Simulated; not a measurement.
Consider PbO (model cell, started as layered BN type), space group P-3m1.

Symmetry: P-3m1, No. 164, trigonal system. Conventional cell: a = 3.999 Å, b = 3.999 Å, c = 6.366 Å, α = 90.00°, β = 90.00°, γ = 120.00°. Nearest to Pb lie 4 O at 2.25 to 2.38 Å. Nearest to O lie 4 Pb at 2.25 to 2.38 Å. Farther neighbours and most contacts between anions are not listed.

```yaml
crystal:
  lattice:
    - [3.99901, 0.00000, 0.00000]
    - [-1.99951, 3.46325, 0.00000]
    - [0.00000, 0.00000, 6.36636]
  atoms:
    - { symbol: Pb, position: [0.33333, 0.66667, 0.22303] }
    - { symbol: Pb, position: [0.66667, 0.33333, 0.77697] }
    - { symbol: O, position: [0.66667, 0.33333, 0.13029] }
    - { symbol: O, position: [0.33333, 0.66667, 0.86971] }
```

Method: DFT PBEsol, scalar-relativistic, plane waves, PAW; PAW set soft_1. Settings: cutoff 420 eV, 9×9×4 k-mesh, fixed occupations, PAW set soft 1. Spin-orbit coupling is left out, which can matter for the heavy elements here. The PAW files were made for PBE and serve the other functionals too. The starting cell was built on a prototype and not taken from a measurement, so the phase need not exist.

Give the Born charge (rows field, columns displacement) at this level of theory.

Neutrality makes the Born charges add up to zero. The most electronegative element, O, alone carries negative charge. Symmetry leaves 2 kinds of site among the 4 atoms, and equivalent atoms share their principal values. Mean Born charge (rows field, columns displacement): Pb1 2.41, O3 -2.41 e.

Born charge (rows field, columns displacement) (e), principal values of the symmetric part by kind of site:

```csv
atom,atoms with these values,low,middle,high,mean
Pb1,2,2.17,2.54,2.54,2.41
O3,2,-2.54,-2.54,-2.17,-2.41
```

In full for Pb1:

```
2.54 0.00 0.00
0.00 2.54 0.00
0.00 0.00 2.17
```

Measured cost: 9.1 min on 4 threads of Arm Neoverse V1, shared host (DFPT phonons and Raman tensors, PBEsol, PbO, 4 atoms, k-mesh 9×9×4, cutoff 420 eV).

[Logs are printed without paths, hosts, clocks, repeated set-up lines and the standing remarks that a program may print on its own settings, such as how far it seeks lower states.]

[Hosts, paths, dates, database ids (printed as entryN), source tags and the programs' standing remarks are cut or masked in the printed files.]
